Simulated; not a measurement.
# Al(100) / 1 layer Pt(100) / Al(100): conductance against the span of the density's k-mesh, part 2 of 2

A convergence study of Al(100) / 1 layer Pt(100) / Al(100) over the span of the density's k-mesh.

unnamed code; plane-wave DFT, PBE, PAW files; ballistic transport by layer matching (Landauer), zero bias.

So far, junction conductance per cell (G₀): step 4 (rung 3) 0.539; step 5 (k-mesh 10×10×2) 0.546. Also lead conductance per cell (G₀): step 4 1.52; step 5 1.53.

### 6. Rung 5

This rung of a ladder sets the span of the density's k-mesh to 40 Å.

input.yaml

```yaml
crystal:
  lattice:
    - [2.862347037, 0.0, 0.0]
    - [0.0, 2.862347037, 0.0]
    - [0.0, 0.0, 20.0564325477]
  atoms:
    - { symbol: Al, position: [0.0, 0.0, 0.0504572534] }
    - { symbol: Al, position: [0.5, 0.5, 0.1513717603] }
    - { symbol: Al, position: [0.0, 0.0, 0.2522862672] }
    - { symbol: Al, position: [0.5, 0.5, 0.353200774] }
    - { symbol: Pt, position: [0.0, 0.0, 0.4495427466] }
    - { symbol: Al, position: [0.5, 0.5, 0.5458847191] }
    - { symbol: Al, position: [0.0, 0.0, 0.646799226] }
    - { symbol: Al, position: [0.5, 0.5, 0.7477137328] }
    - { symbol: Al, position: [0.0, 0.0, 0.8486282397] }
    - { symbol: Al, position: [0.5, 0.5, 0.9495427466] }
kpoints:
  mp_grid: { grid: [14, 14, 2] }
hamiltonian:
  xc: pbe
scf:
  occupations: { method: fermi_dirac, width: 0.1 }
output:
  transmission:
    leads: [[0, 1]]
    kmesh: [16, 16]
    e_range: [-0.27, 0.27]
    de: 0.036
```

Run with:

```bash
$ dft run input.yaml --threads 4 --pin off --max-ram 8192MiB --backend cpu --events-out ev --progress --plain --runs-dir out
```

Numbers of over 12 decimals in the logs are rounded to 6 here.

What it wrote:

```text
[...]
Crystal: 10 atoms, lattice volume = 164.323 Å³
Basis set: ecut = 420 eV, 3223 PW (Γ)
Bands: 33, of which v1, the nominal top of the filled ones, is band 23 counted from 1 (22 counted from 0)
Symmetry: 16 space group operations
[...]
k-points: 72 of 392
[...]
--- Transmission ---
  basis      : 69 plane waves across, 27 finite elements along
  points     : 45, standing for a mesh of 16 x 16
[...]
filled         : 20.8 meV under the level at which it is neutral
    channels       : 1.535156e0 a spin
[...]
slowest decay  : 0.0287 /Å at (0.5000, 0.4375)
  junction   : crystal 0 to crystal 0, -0.70 to 17.33 Å
    transmission   : 5.525525e-1 a spin
[...]
resistance     : 1.2692e-3 Ω µm² beyond half of each lead's own
[key lines of the parts left out:]
SCF converged after 6 iterations
Free energy (F): -17362.244362 eV
Fermi energy:    9.346036 eV
```

It took 16 s on 4 threads of AMD EPYC 7R43, shared host; peak memory 0.69 GiB; 60 s of CPU time.

This step gave:

```yaml
free_energy: -17362.2444 eV
energy_at_zero_smearing: -17362.1769 eV
fermi_energy: 9.346 eV
step_of_the_lead_s_potential: 4.6 meV
ballistic_conductance_of_the_lead: 1.44e15 S/m²
estimated_errors_of_the_lead_s_conductance: 0, 12, 0.3 % (band edges, k-mesh, distance from neutral)
lead_conductance_per_cell: 1.524 G₀
conductance_of_the_junction: 5.09e14 S/m²
junction_conductance_per_cell: 0.5387 G₀
estimated_errors_of_the_junction_s_conductance: 0.1, 0, 17.7, 1.8, 1.2 % (energy step, band edges, k-mesh, leads' steps, distance from neutral)
area_resistance_that_the_stack_adds_contact_term_taken_off_spin_by_spin: 1.269 fΩ m²
```

The conductance of the junction is 5.1e14 S/m², 1.4 % under the 5.2e14 S/m² of the last finished run, within the error estimates, leads' steps apart, of 17 and 18 %.

### 7. Rung 6

This rung of a ladder sets the span of the density's k-mesh to 60 Å.

input.yaml, as its differences from that of step 6:

```diff
@@ -17,3 +17,3 @@
 kpoints:
-  mp_grid: { grid: [14, 14, 2] }
+  mp_grid: { grid: [21, 21, 3] }
 hamiltonian:
```

What it wrote:

```text
[...]
Crystal: 10 atoms, lattice volume = 164.323 Å³
Basis set: ecut = 420 eV, 3223 PW (Γ)
Bands: 33, of which v1, the nominal top of the filled ones, is band 23 counted from 1 (22 counted from 0)
Symmetry: 16 space group operations
[...]
k-points: 132 of 1323
[...]
--- Transmission ---
  basis      : 69 plane waves across, 27 finite elements along
  points     : 45, standing for a mesh of 16 x 16
[...]
filled         : 6.7 meV under the level at which it is neutral
    channels       : 1.535156e0 a spin
[...]
slowest decay  : 0.0305 /Å at (0.5000, 0.4375)
  junction   : crystal 0 to crystal 0, -0.70 to 17.33 Å
    transmission   : 5.553610e-1 a spin
[...]
resistance     : 1.2527e-3 Ω µm² beyond half of each lead's own
[key lines of the parts left out:]
SCF converged after 7 iterations
Free energy (F): -17362.258916 eV
Fermi energy:    9.344531 eV
```

Wall time 19 s (4 threads); peak memory 0.85 GiB; 70 s of CPU time.

Numbers from this step:

```
free energy                                                                : -17362.2589 eV
energy at zero smearing                                                    : -17362.1955 eV
Fermi energy                                                               : 9.345 eV
step of the lead's potential                                               : 10.7 meV
estimated errors of the lead's conductance                                 : 0, 12, 0.1 % (band edges, k-mesh, distance from neutral)
lead conductance per cell                                                  : 1.527 G₀
conductance of the junction                                                : 5.14e14 S/m²
junction conductance per cell                                              : 0.5436 G₀
estimated errors of the junction's conductance                             : 0.1, 0, 17.3, 4.1, 0.4 % (energy step, band edges, k-mesh, leads' steps, distance from neutral)
area resistance that the stack adds (contact term taken off, spin by spin) : 1.253 fΩ m²
```

The conductance of the junction is 5.1e14 S/m², 0.91 % over the 5.1e14 S/m² of the last finished run, within the error estimates, leads' steps apart, of 18 and 17 %.

### 8. The ladder

Times are for 4 threads of AMD EPYC 7R43, shared host. The runs compared:

```tsv
no.	rung (Å)	conductance of the junction (S/m²)	area resistance that the stack adds (contact term taken off, spin by spin) (fΩ m²)	time	memory (GiB)
1	18	5.09e14	1.269	13 s	0.51
2	27	5.17e14	1.245	15 s	0.59
3	40	5.09e14	1.269	16 s	0.69
4	60	5.14e14	1.253	19 s	0.85
```

The runs together. Transmission, zone mean against energy, zero at the Fermi level:

```tsv
energy (eV)	18	27	40	60
-0.270	0.576	0.574	0.592	0.591
-0.234	0.586	0.571	0.575	0.577
-0.198	0.576	0.564	0.571	0.571
-0.162	0.570	0.544	0.563	0.562
-0.126	0.550	0.564	0.542	0.543
-0.090	0.547	0.532	0.553	0.545
-0.054	0.540	0.523	0.525	0.526
-0.018	0.527	0.543	0.522	0.522
0.018	0.523	0.556	0.553	0.555
0.054	0.557	0.557	0.559	0.560
0.090	0.565	0.567	0.562	0.563
0.126	0.565	0.590	0.576	0.584
0.162	0.587	0.604	0.597	0.601
0.198	0.604	0.608	0.607	0.609
0.234	0.612	0.607	0.607	0.609
0.270	0.612	0.628	0.605	0.622
```

### 9. What came out

| Quantity | Value |
| --- | --- |
| conductance, span of the density's k-mesh 18 | 0.5094×10¹⁵ S/m² |
| conductance, span of the density's k-mesh 27 | 0.5168×10¹⁵ S/m² |
| conductance, span of the density's k-mesh 40 | 0.5095×10¹⁵ S/m² |
| conductance, span of the density's k-mesh 60 | 0.5141×10¹⁵ S/m² |

**Reading.** Over the ladder the conductance spans 14 %. Distance from the last rung (60, 19 s): 8: 13 % in 13 s; 12: 2.5 % in 13 s; 18: 0.91 % in 13 s; 27: 0.53 % in 15 s; 40: 0.90 % in 16 s. From 18 on, every rung lies within 2 % of the last, at 70 % of its time. The area resistance, a difference of two terms and so more sensitive, spans 1.24 to 1.27 fΩ m² over the rungs at advised settings. The last rung is a reference, not a proven limit, and errors from the settings that all rungs share don't show in this ladder. Spin-orbit coupling is left out, which matters for Pt. Among the rungs at advised settings, a lead's potential steps by up to 25 meV from period to period, which the log calls too much, so longer leads could move the result. Among the rungs at advised settings, the program's error estimate for the conductance, leads' steps apart, is near 18 %. Pt(100) is stretched by 3.2 % in plane to fit Al(100).

[Logs are printed without paths, hosts, clocks, repeated set-up lines and the standing remarks that a program may print on its own settings, such as how far it seeks lower states.]

[Hosts, paths, dates, database ids (printed as entryN), source tags and the programs' standing remarks are cut or masked in the printed files.]
